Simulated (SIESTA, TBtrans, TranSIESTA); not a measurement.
# Transport through Ca(111) with the stacking steps - + - + -, part 4 of 5

Aim: how much does the transmission of Ca(111) with the stacking steps - + - + - hang on the level of theory, and what does each level cost? The current runs along the third cell vector; the first and last atoms are layers of the leads.

SIESTA 5.4.2, TranSIESTA 5.4.2 and TBtrans 5.4.2; PBE, numerical atomic orbitals (DZP), PseudoDojo norm-conserving files converted to PSML; other levels are named step by step (the session's first sound run).

So far, transmission at the Fermi level: step 4 (T(E) at 0 V, case PBE, DZP) 0.999; step 8 (LDA PseudoDojo norm-conserving, case functional LDA) 1.12; step 10 (case energy shift 0.02 Ry) 1.05.

## (14) The electrode run with other settings

This step: BLYP, numerical atomic orbitals (DZP), PseudoDojo norm-conserving files converted to PSML; periodic bulk run (SIESTA 5.4.2).

System of this step: principal layer of the lead. The cell holds 3 atoms: 3 Ca. Its edges and angles: a = 3.903 Å, b = 3.903 Å, c = 9.561 Å, α = 90.0°, β = 90.0°, γ = 60.0°. The structure's axis is c.

Input file ELEC.fdf:

```
SystemLabel ELEC
NumberOfAtoms 3
NumberOfSpecies 1
%block ChemicalSpeciesLabel
  1 20 Ca
%endblock ChemicalSpeciesLabel
LatticeConstant 1.0 Ang
%block LatticeVectors
  3.903229 0.000000 0.000000
  1.951615 3.380296 0.000000
  0.000000 0.000000 9.560920
%endblock LatticeVectors
AtomicCoordinatesFormat Ang
%block AtomicCoordinatesAndAtomicSpecies
  0.000000 0.000000 1.593487 1
  1.951615 1.126765 4.780460 1
  3.903229 2.253531 7.967434 1
%endblock AtomicCoordinatesAndAtomicSpecies
XC.Functional GGA
XC.Authors BLYP
PAO.BasisSize DZP
PAO.EnergyShift 0.01 Ry
PAO.SplitNorm 0.15
Mesh.Cutoff 300 Ry
ElectronicTemperature 600 K
Spin non-polarized
MaxSCFIterations 200
SCF.MustConverge true
SCF.DM.Tolerance 0.0001
SCF.H.Tolerance 0.001 eV
SCF.Mixer.Method Pulay
SCF.Mixer.Weight 0.05
SCF.Mixer.History 10
WriteMullikenPop 1
%block kgrid.MonkhorstPack
  8 0 0 0.0
  0 8 0 0.0
  0 0 10 0.0
%endblock kgrid.MonkhorstPack
Diag.ParallelOverK true
TS.HS.Save true
TS.DE.Save true
```

Run with:

```bash
OMP_NUM_THREADS=1 mpirun -n 4 siesta ELEC.fdf > dzp.v0.lead.out
```

The program printed:

```text
[set-up: chosen lines alone; mixer, timer, moment and ruler lines and repeats of a warning are left out throughout]
                           *  WELCOME TO SIESTA  *
reinit: Reading from file ELEC.fdf
reinit: System Label: ELEC
Semicore shell(s) with  8 electrons included in the valence for Ca
%block PAO.Basis                 # Define Basis set
# WARNING: This information might be incomplete!
Ca                    4                    # Species label, number of l-shells
 n=3   0   1                         # n, l, Nzeta
   3.195
   1.000
 n=4   0   2                         # n, l, Nzeta
   8.311      6.323
   1.000      1.000
 n=3   1   1                         # n, l, Nzeta
   3.640
   1.000
 n=4   1   1                         # n, l, Nzeta
   8.311
   1.000
%endblock PAO.Basis
siesta: System type = bulk
initatomlists: Number of atoms, orbitals, and projectors:      3    27    54
redata: Spin configuration                          = none
redata: Mesh Cutoff                                 =   300.0000 Ry
redata: Max. number of SCF Iter                     =      200
Total number of electrons:    30.000000
siesta: k-grid: Number of k-points = 360
Attempting to read DM from file... Failed...
InitMesh: MESH = 36 x 36 x 100 = 129600
InitMesh: Mesh cutoff (required, used) =   300.000   302.345 Ry
[...]
iscf     Eharris(eV)        E_KS(eV)     FreeEng(eV)     dDmax    Ef(eV) dHmax(eV)
   scf:    1    -3146.088144    -3151.859706    -3151.876920  0.426013 -2.336130  2.323731
   scf:    2    -3151.901546    -3151.880696    -3151.897909  0.008605 -2.344261  2.178239
   scf:    3    -3152.143677    -3152.025975    -3152.043175  0.114638 -2.461460  0.028779
   scf:    4    -3152.021332    -3152.023871    -3152.041078  0.009493 -2.485864  0.272368
   scf:    5    -3152.028017    -3152.026128    -3152.043347  0.016355 -2.480061  0.019910
   scf:    6    -3152.026143    -3152.026136    -3152.043355  0.000566 -2.479882  0.011937
mix: Pulay -- inversion failed, > SVD [rank/size] 3 / 5
   scf:    7    -3152.026143    -3152.026140    -3152.043359  0.000788 -2.479597  0.000262
   scf:    8    -3152.026140    -3152.026140    -3152.043359  0.000021 -2.479592  0.000238
SCF Convergence by DM+H criterion
max |DM_out - DM_in|         :     0.0000212164
max |H_out - H_in|      (eV) :     0.0002382937
SCF cycle converged after 8 iterations
[...]
siesta: E_KS(eV) =            -3152.0261
[...]
Max    0.000029    constrained
[...]
siesta: Final energy (eV):
siesta:  Band Struct. =    -793.884043
siesta:       Kinetic =    1055.792995
siesta:       Hartree =     787.077192
siesta:         Edftu =       0.000000
siesta:       Eso     =       0.000000
siesta:    Ext. field =       0.000000
siesta:         Exch. =    -552.919529
siesta:         Corr. =     -33.578862
siesta:     Bulk bias =       0.000000
siesta:   Exch.-corr. =    -586.498391
siesta:  Ion-electron =   -2877.754943
siesta:       Ion-ion =   -1530.642993
siesta:       Ekinion =       0.000000
siesta: D3 dispersion =       0.000000
siesta:         Total =   -3152.026140
siesta:         Fermi =      -2.479592
[...]
WARNING: BASIS_ENTHALPY and BASIS_HARRIS_ENTHALPY files are deprecated. They will be removed in future releases.
[...]
Mulliken Atomic Populations:
Atom #   charge [q] valence [e]  Species
     1     0.000004    9.999996  Ca
     2    -0.000008   10.000008  Ca
     3     0.000004    9.999996  Ca
--------------------
 Total    -0.000000
[...]
Job completed
Job completed
```

Run time: 1.8 s. Hardware: 4 MPI ranks of AMD EPYC 9B45 (Zen 5), shared host; peak memory 0.2 GiB.

The run finished with changed settings (temperature = 600 and xc = "BLYP"); it serves as a test.

## (15) The junction at zero bias

This step: BLYP, numerical atomic orbitals (DZP), PseudoDojo norm-conserving files converted to PSML; open system by non-equilibrium Green functions (TranSIESTA 5.4.2).

System of this step: Ca(111) with the stacking steps - + - + -. The cell holds 18 atoms: 18 Ca. Its edges and angles: a = 3.903 Å, b = 3.903 Å, c = 57.366 Å, α = 90.0°, β = 90.0°, γ = 60.0°. Regions: left electrode layer, 3 atoms (3 Ca); scattering region, 12 atoms (12 Ca); right electrode layer, 3 atoms (3 Ca). The structure's axis is c.

Changed here: temperature 600 K, functional BLYP. The electronic temperature smooths the filling and the contour's poles. The pseudopotentials stay those of the first functional, a mismatch that the program tolerates. The electrode was run again at this level first.

Input file DEV.fdf:

```
SystemLabel DEV
NumberOfAtoms 18
NumberOfSpecies 1
%block ChemicalSpeciesLabel
  1 20 Ca
%endblock ChemicalSpeciesLabel
LatticeConstant 1.0 Ang
%block LatticeVectors
  3.903229 0.000000 0.000000
  1.951615 3.380296 0.000000
  0.000000 0.000000 57.365523
%endblock LatticeVectors
AtomicCoordinatesFormat Ang
%block AtomicCoordinatesAndAtomicSpecies
  0.000000 0.000000 1.593487 1
  1.951615 1.126765 4.780460 1
  3.903229 2.253531 7.967434 1
  0.000000 0.000000 11.154407 1
  1.951615 1.126765 14.341381 1
  3.903229 2.253531 17.528354 1
  1.951615 1.126765 20.715328 1
  3.903229 2.253531 23.902301 1
  1.951615 1.126765 27.089275 1
  3.903229 2.253531 30.276248 1
  1.951615 1.126765 33.463222 1
  3.903229 2.253531 36.650195 1
  0.000000 0.000000 39.837169 1
  1.951615 1.126765 43.024142 1
  3.903229 2.253531 46.211116 1
  0.000000 0.000000 49.398089 1
  1.951615 1.126765 52.585063 1
  3.903229 2.253531 55.772036 1
%endblock AtomicCoordinatesAndAtomicSpecies
XC.Functional GGA
XC.Authors BLYP
PAO.BasisSize DZP
PAO.EnergyShift 0.01 Ry
PAO.SplitNorm 0.15
Mesh.Cutoff 300 Ry
ElectronicTemperature 600 K
Spin non-polarized
MaxSCFIterations 200
SCF.MustConverge true
SCF.DM.Tolerance 0.002
SCF.H.Tolerance 0.03 eV
TS.SCF.DM.Tolerance 0.0001
TS.SCF.H.Tolerance 2.205e-04 Ry
SCF.Mixer.Method Pulay
SCF.Mixer.Weight 0.05
SCF.Mixer.History 10
WriteMullikenPop 1
%block kgrid.MonkhorstPack
  8 0 0 0.0
  0 8 0 0.0
  0 0 2 0.0
%endblock kgrid.MonkhorstPack
%block TS.Elecs
  Left
  Right
%endblock TS.Elecs
%block TS.Elec.Left
  HS ELEC.TSHS
  DM-init bulk
  chemical-potential Left
  semi-inf-direction -A3
  electrode-position 1
  bulk true
  Eta 0.0001 eV
  Out-of-core true
  tbt.Out-of-core false
%endblock TS.Elec.Left
%block TS.Elec.Right
  HS ELEC.TSHS
  DM-init bulk
  chemical-potential Right
  semi-inf-direction +A3
  electrode-position end -1
  bulk true
  Eta 0.0001 eV
  Out-of-core true
  tbt.Out-of-core false
%endblock TS.Elec.Right
%block TS.ChemPots
  Left
  Right
%endblock TS.ChemPots
%block TS.ChemPot.Left
  mu V/2
  contour.eq
    begin
      C-Left
      T-Left
    end
%endblock TS.ChemPot.Left
%block TS.Contour.C-Left
  part circle
  from -70.0 eV + V/2 to -10 kT + V/2
  points 40
  method g-legendre
%endblock TS.Contour.C-Left
%block TS.Contour.T-Left
  part tail
  from prev to inf
  points 10
  method g-fermi
%endblock TS.Contour.T-Left
%block TS.ChemPot.Right
  mu -V/2
  contour.eq
    begin
      C-Right
      T-Right
    end
%endblock TS.ChemPot.Right
%block TS.Contour.C-Right
  part circle
  from -70.0 eV - V/2 to -10 kT - V/2
  points 40
  method g-legendre
%endblock TS.Contour.C-Right
%block TS.Contour.T-Right
  part tail
  from prev to inf
  points 10
  method g-fermi
%endblock TS.Contour.T-Right
TS.Elecs.Neglect.Principal true
TS.Contours.Eq.Pole 2.5 eV
%block TS.Contours.nEq
  neq
%endblock TS.Contours.nEq
%block TS.Contour.nEq.neq
  part line
  from -|V|/2 - 5 kT to |V|/2 + 5 kT
  delta 0.02 eV
  method mid-rule
%endblock TS.Contour.nEq.neq
Diag.ParallelOverK true
SaveElectrostaticPotential true
DM.UseSaveDM true
SolutionMethod transiesta
TS.Voltage 0 eV
TS.SCF.dQ.Converge false
TS.Contours.nEq.Eta 0.005 eV
```

Run with:

```bash
OMP_NUM_THREADS=1 mpirun -n 4 siesta DEV.fdf > dzp.v0.scf0.out
```

The program printed:

```text
[set-up: chosen lines alone; mixer, timer, moment and ruler lines and repeats of a warning are left out throughout]
                           *  WELCOME TO SIESTA  *
reinit: Reading from file DEV.fdf
reinit: System Label: DEV
Semicore shell(s) with  8 electrons included in the valence for Ca
# WARNING: This information might be incomplete!
siesta: System type = bulk
initatomlists: Number of atoms, orbitals, and projectors:     18   162   324
redata: Spin configuration                          = none
redata: Mesh Cutoff                                 =   300.0000 Ry
redata: Max. number of SCF Iter                     =      200
Total number of electrons:   180.000000
siesta: k-grid: Number of k-points = 77
Electrode: Left has very few k-points in the semi-infinite direction, at least 20 is recommended.
ts: Voltage                                         =    0.0000 Volts
ts: Electronic temperature                          =  600.000000 K
ts: Solution method                                 =    BTD
ts:           >> Electrodes <<
ts: >> Left
ts:   Semi-infinite direction for electrode         = negative wrt. E3
ts:   Chemical shift                                =    0.000000 eV
ts:   Electronic temperature                        =  600.000000 K
ts:   Bulk H, S in electrode region                 =    T
ts: >> Right
ts:   Semi-infinite direction for electrode         = positive wrt. E3
ts:   Chemical shift                                =    0.000000 eV
ts:   Electronic temperature                        =  600.000000 K
ts:   Bulk H, S in electrode region                 =    T
ts:            >> Residual contour <<
ts:    Number of poles                              =    8
ts:          >> Equilibrium contour <<
 Left principal cell is perfect!
 Right principal cell is perfect!
Attempting to read DM, EDM from TSDE file... Failed...
Attempting to read DM from file... Failed...
transiesta: Initialization run using siesta
InitMesh: MESH = 36 x 36 x 600 = 777600
InitMesh: Mesh cutoff (required, used) =   300.000   302.345 Ry
[...]
iscf     Eharris(eV)        E_KS(eV)     FreeEng(eV)     dDmax    Ef(eV) dHmax(eV)
   scf:    1   -18876.329737   -18911.086614   -18911.192357  0.428896 -2.329702  6.905871
   scf:    2   -18893.697216   -18905.741617   -18905.848556  0.095403 -2.446482 39.872008
   scf:    3   -18907.401428   -18910.915088   -18911.020809  0.109484 -2.338891 12.865959
   scf:    4   -18910.915949   -18910.915519   -18911.021240  0.000078 -2.338823 12.854864
   scf:    5   -18912.867811   -18912.143024   -18912.248910  0.134275 -2.778547  0.582622
   scf:    6   -18912.148572   -18912.146875   -18912.252738  0.010587 -2.809106  0.399590
   scf:    7   -18912.145561   -18912.146572   -18912.252443  0.002184 -2.811223  0.413434
   scf:    8   -18912.147131   -18912.147285   -18912.253159  0.001616 -2.810705  0.319943
   scf:    9   -18912.147368   -18912.147360   -18912.253257  0.002031 -2.814786  0.360140
mix: Pulay -- inversion failed, > SVD [rank/size] 7 / 8
   scf:   10   -18912.148167   -18912.147813   -18912.253730  0.001515 -2.822330  0.222356
   scf:   11   -18912.148218   -18912.148019   -18912.253960  0.001508 -2.829095  0.169310
   scf:   12   -18912.148475   -18912.148277   -18912.254280  0.003974 -2.846400  0.023749
   scf:   13   -18912.148288   -18912.148283   -18912.254295  0.000548 -2.848676  0.011953
SCF Convergence by DM+H criterion
max |DM_out - DM_in|         :     0.0005483605
max |H_out - H_in|      (eV) :     0.0119527333
SCF cycle converged after 13 iterations
[...]
*  WELCOME TO TRANSIESTA  *
[...]
transiesta: Initializing bulk DM in electrodes.
[...]
transiesta: Charge distribution, target =    180.00000
Total charge                  [Q]  :    179.99792
Device                        [D]  :    119.77091
Left                          [E1] :    29.76881
Left                 / device [C1] :     0.22932
Right                         [E2] :    29.76881
Right                / device [C2] :     0.22887
Other                         [O]  :      0.23119
Excess charge                [dQ]  : -2.08432E-03
ts-q:         D        E1        C1        E2        C2         dQ
ts-q:   119.800    29.769     0.235    29.769     0.236  0.403E-01
[...]
iscf     Eharris(eV)        E_KS(eV)     FreeEng(eV)     dDmax    Ef(eV) dHmax(eV)
ts-scf:    1   -21568.359615   -21568.188983   -21568.188983  0.006136 -2.848676  0.975683
ts-q:   119.532    29.769     0.216    29.769     0.214 -0.269E+00
ts-scf:    2   -21563.999349   -21566.996801   -21566.996801  0.042054 -2.848676  8.572072
ts-q:   119.771    29.769     0.228    29.769     0.232  0.435E-03
ts-scf:    3   -21568.880569   -21568.037355   -21568.037355  0.037937 -2.848676  0.539695
ts-q:   119.771    29.769     0.231    29.769     0.231  0.168E-02
ts-scf:    4   -21568.056250   -21568.047680   -21568.047680  0.001919 -2.848676  0.294254
ts-q:   119.770    29.769     0.231    29.769     0.232  0.224E-02
ts-scf:    5   -21568.066208   -21568.057027   -21568.057027  0.000898 -2.848676  0.045006
ts-q:   119.770    29.769     0.231    29.769     0.232  0.985E-03
ts-scf:    6   -21568.046918   -21568.052211   -21568.052211  0.000612 -2.848676  0.020998
ts-q:   119.770    29.769     0.231    29.769     0.231  0.293E-03
ts-scf:    7   -21568.041450   -21568.046967   -21568.046967  0.000660 -2.848676  0.012233
ts-q:   119.770    29.769     0.231    29.769     0.231  0.156E-03
ts-scf:    8   -21568.043380   -21568.045201   -21568.045201  0.000283 -2.848676  0.004751
ts-q:   119.770    29.769     0.231    29.769     0.231  0.313E-03
ts-scf:    9   -21568.045355   -21568.045250   -21568.045250  0.000328 -2.848676  0.005523
ts-q:   119.770    29.769     0.231    29.769     0.231  0.142E-03
ts-scf:   10   -21568.045357   -21568.045336   -21568.045336  0.000220 -2.848676  0.003608
ts-q:   119.770    29.769     0.231    29.769     0.231  0.435E-03
ts-scf:   11   -21568.048018   -21568.046622   -21568.046622  0.000053 -2.848676  0.003920
ts-q:   119.770    29.769     0.231    29.769     0.231  0.367E-03
ts-scf:   12   -21568.046743   -21568.046695   -21568.046695  0.000082 -2.848676  0.001460
SCF Convergence by DM+H criterion
max |DM_out - DM_in|         :     0.0000821039
max |H_out - H_in|      (eV) :     0.0014602252
     Q(TS) - Q(dev)          :     0.0003671708
SCF cycle converged after 12 iterations
[...]
siesta: E_KS(eV) =           -18912.1705
[...]
Max    0.011950    constrained
[...]
Max    0.006188    constrained
[...]
transiesta: Charge distribution, target =    180.00000
Total charge                  [Q]  :    180.00037
Device                        [D]  :    119.76977
Left                          [E1] :    29.76881
Left                 / device [C1] :     0.23104
Right                         [E2] :    29.76881
Right                / device [C2] :     0.23074
Other                         [O]  :      0.23119
Excess charge                [dQ]  :  3.67171E-04
[...]
siesta: Final energy (eV):
siesta:  Band Struct. =   -4830.980410
siesta:       Kinetic =    6335.175218
siesta:       Hartree =    4654.958878
siesta:         Edftu =       0.000000
siesta:       Eso     =       0.000000
siesta:    Ext. field =       0.000000
siesta:         Exch. =   -3317.577874
siesta:         Corr. =    -201.474076
siesta:     Bulk bias =       0.000000
siesta:   Exch.-corr. =   -3519.051950
siesta:  Ion-electron =  -17199.536926
siesta:       Ion-ion =   -9183.715761
siesta:       Ekinion =       0.000000
siesta: D3 dispersion =       0.000000
siesta:         Total =  -18912.170540
ts:         E-dN  =       0.000000
ts:     Band Stru =   -3218.810175
ts:       Kinetic =    4224.815305
ts:      Ion-elec =  -17745.053169
ts:         Total =  -21568.046695
siesta:         Fermi =      -2.848676
[...]
WARNING: BASIS_ENTHALPY and BASIS_HARRIS_ENTHALPY files are deprecated. They will be removed in future releases.
[...]
Mulliken Atomic Populations:
Atom #   charge [q] valence [e]  Species
     1     0.000004    9.999996  Ca
     2    -0.000077   10.000077  Ca
     3     0.000146    9.999854  Ca
     4     0.002785    9.997215  Ca
     5     0.004200    9.995800  Ca
     6    -0.004481   10.004481  Ca
     7    -0.001953   10.001953  Ca
     8    -0.000818   10.000818  Ca
     9    -0.000773   10.000773  Ca
    10    -0.001960   10.001960  Ca
    11    -0.004516   10.004516  Ca
    12     0.004251    9.995749  Ca
    13     0.002981    9.997019  Ca
    14     0.000348    9.999652  Ca
    15    -0.000726   10.000726  Ca
    16     0.000286    9.999714  Ca
    17    -0.000067   10.000067  Ca
    18     0.000004    9.999996  Ca
--------------------
 Total    -0.000367
[...]
Job completed
Job completed
```

Run time: 16 s. Hardware: 4 MPI ranks; peak memory 0.91 GiB.

The run finished with changed settings (temperature = 600 and xc = "BLYP"); it serves as a test.

The two runs compared:

| quantity | this run | sound run | difference |
| --- | --- | --- | --- |
| excess charge of the open region (e) | 3.670e-4 | 5.790e-4 | -2.1e-4 |

(Part 4 of 5 ends here.)

[Logs are printed without paths, hosts, clocks, repeated set-up lines and the standing remarks that a program may print on its own settings, such as how far it seeks lower states.]

[Hosts, paths, dates, database ids (printed as entryN), source tags and the programs' standing remarks are cut or masked in the printed files.]

[The hand estimate by Mott's formula is printed only where it lies within 25 % of the full integral.]
